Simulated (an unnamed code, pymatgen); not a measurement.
**What does Cd₂H₃Cl look like in a diffractometer?**

Space group P-3m1 (no. 164), a = 3.4687 Å, c = 7.9363 Å.

```csv
site,atom,x,y,z
2d,Cd,1/3,2/3,0.2819
1a,Cl,0,0,0
2d,H,1/3,2/3,0.7172
1b,H,0,0,1/2
```

A made-up structure: cell and coordinates come from a PBE relaxation of a made-up starting structure.

Q: Which lines appear with X-rays of λ = 0.8754 Å between 0° and 55°, and how strong are they (lines of intensity 2 or more; no thermal factor)?

| 2θ (°) | d (Å) | I | hkl |
| --- | --- | --- | --- |
| 12.666 | 3.9682 | 29.8 | 002 |
| 16.756 | 3.0040 | 9.0 | 100 |
| 17.926 | 2.8095 | 100.0 | 011 |
| 19.047 | 2.6454 | 9.7 | 003 |
| 21.060 | 2.3951 | 42.8 | 102 |
| 25.473 | 1.9853 | 26.1 | 013 |
| 25.489 | 1.9841 | 6.1 | 004 |
| 29.236 | 1.7344 | 22.2 | 110 |
| 30.660 | 1.6556 | 12.1 | 104 |
| 31.974 | 1.5892 | 15.3 | 112 |
| 32.014 | 1.5873 | 2.1 | 005 |
| 34.505 | 1.4758 | 15.2 | 201 |
| 35.128 | 1.4504 | 9.4 | 113 |
| 36.310 | 1.4047 | 8.1 | 022 |
| 36.346 | 1.4034 | 8.9 | 015 |
| 39.158 | 1.3062 | 6.9 | 203 |
| 39.169 | 1.3058 | 9.3 | 114 |
| 42.393 | 1.2106 | 7.6 | 106 |
| 42.876 | 1.1975 | 4.1 | 024 |
| 43.901 | 1.1709 | 4.5 | 115 |
| 45.838 | 1.1240 | 12.0 | 121 |
| 47.278 | 1.0916 | 6.7 | 212 |
| 47.307 | 1.0910 | 3.7 | 205 |
| 49.607 | 1.0434 | 6.2 | 123 |
| 51.840 | 1.0013 | 3.4 | 300 |
| 52.327 | 0.9927 | 3.7 | 026 |
| 52.739 | 0.9855 | 4.1 | 214 |
| 53.593 | 0.9709 | 2.7 | 302 |
| 54.933 | 0.9490 | 5.3 | 117 |

The strongest lines are 011 at 17.93°, 102 at 21.06° and 002 at 12.67°. These are simulated lines (pymatgen; kinematic powder X-ray diffraction, neutral independent atoms without anomalous dispersion, Lorentz-polarisation factor of an unpolarised beam without monochromator). In this Laue class inequivalent planes fall at the same angle; a line is named by one strong member, which may differ between radiations.

What the underlying runs cost (Cd2H3Cl), all on 4 threads of Arm Neoverse V1, shared host:

| program | run | level | atoms | k-mesh | cutoff | wall time |
| --- | --- | --- | --- | --- | --- | --- |
| pymatgen | X-ray powder pattern | – | – | – | – | 1.4 s |
| unnamed code | cell relaxation | PBE | 6 | 9×9×5 | 420 eV | 18 s |

[Logs are printed without paths, hosts, clocks, repeated set-up lines and the standing remarks that a program may print on its own settings, such as how far it seeks lower states.]

[A formula made up here can match a known compound.]
